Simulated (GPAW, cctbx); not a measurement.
# What do these deviations say about the bonding?

SrB4Au3, P4/mmm (no. 123), a = 4.3107 Å, b = 4.3107 Å, c = 6.5050 Å, α = 90.00°, β = 90.00°, γ = 90.00°.

| atom | mult. | x | y | z |
| --- | --- | --- | --- | --- |
| Au1 | 1 | 0 | 0 | 0 |
| Au2 | 2 | 1/2 | 1/2 | 0.7489 |
| Sr1 | 1 | 0 | 0 | 1/2 |
| B1 | 4 | 1/2 | 0 | 0.8658 |

The cell comes from substitution in a known structure type and wasn't matched to any measured phase.

Absolute values of the static structure factors of the conventional cell from DFT (PBE, GPAW) against free spherical atoms, in electrons:

```
hkl  d (Å)  free atoms  crystal
001  6.505       51.52    51.55
100  4.311       40.21    40.09
101  3.593       40.53    40.31
002  3.252       40.50    40.58
110  3.048      229.60   228.30
111  2.760       29.25    28.59
102  2.596      233.80   233.22
112  2.224       35.11    34.93
003  2.168       30.85    30.84
200  2.155      232.10   232.02
```

**Question.** Which way does charge move, and which reflections show it best?

Project each element's phase sum on the total phase. |F| rises if density moves to atoms that scatter in phase and falls if it moves to atoms that scatter against it; the rule is for low angles, since changes of shape take over beyond. Where all elements are in phase the terms compete, and the compactness of the donor's and the acceptor's density matters too.

| hkl | Au in phase | Sr in phase | B in phase | change (e) | (%) |
| --- | --- | --- | --- | --- | --- |
| 001 | +1.0 | -1.0 | +2.7 | +0.04 | +0.1 |
| 100 | +1.0 | -1.0 | 0.0 | -0.12 | -0.3 |
| 101 | +1.0 | -1.0 | 0.0 | -0.22 | -0.5 |
| 002 | +1.0 | -1.0 | +0.5 | +0.08 | +0.2 |
| 110 | +3.0 | +1.0 | -4.0 | -1.30 | -0.6 |
| 111 | +1.0 | -1.0 | -2.7 | -0.66 | -2.3 |
| 102 | +3.0 | +1.0 | 0.0 | -0.58 | -0.2 |
| 112 | +1.0 | -1.0 | -0.5 | -0.18 | -0.5 |

Low-angle reflections that set elements apart and change by more than 0.05 e: 100, 101, 002, 110, 111, 102 and 112 (001 hardly moves and tells little). The signs fit a gain of density on B and a loss on Au and Sr, apart from 002. The best witness is 111, -2.3 %, where B enters with -2.7. The real-space density agrees: Voronoi charges Au +0.32, Sr +0.13, B -0.27 e. The shortest bond, B–B, has Δρ = +0.29 e/Å³ at its midpoint, a covalent bond charge.

Wall times of the underlying runs (SrB4Au3), on shared hosts:

| program | run | level | atoms | k-mesh | cutoff | hardware | wall time |
| --- | --- | --- | --- | --- | --- | --- | --- |
| GPAW | relaxation | PBE | 8 | 5×5×3 | 670 eV | 4 MPI ranks of Arm Neoverse V2 | 4.1 min |
| GPAW | SCF and density | PBE | 8 | 6×6×4 | 550 eV | 4 MPI ranks of Arm Neoverse V2 | 23 s |
| cctbx | structure factors | – | – | – | – | 1 thread of Arm Neoverse V2 | 0.25 s |

Each time is that of one step. Some steps read the files of earlier runs, which need not all be listed here.

[Outputs are excerpts: Python notices, other lines and further rows are left out; steps that failed or that the build refused (PBEsol, TPSS) are not shown.]

[Logs are printed without paths, hosts, clocks, repeated set-up lines and the standing remarks that a program may print on its own settings, such as how far it seeks lower states.]
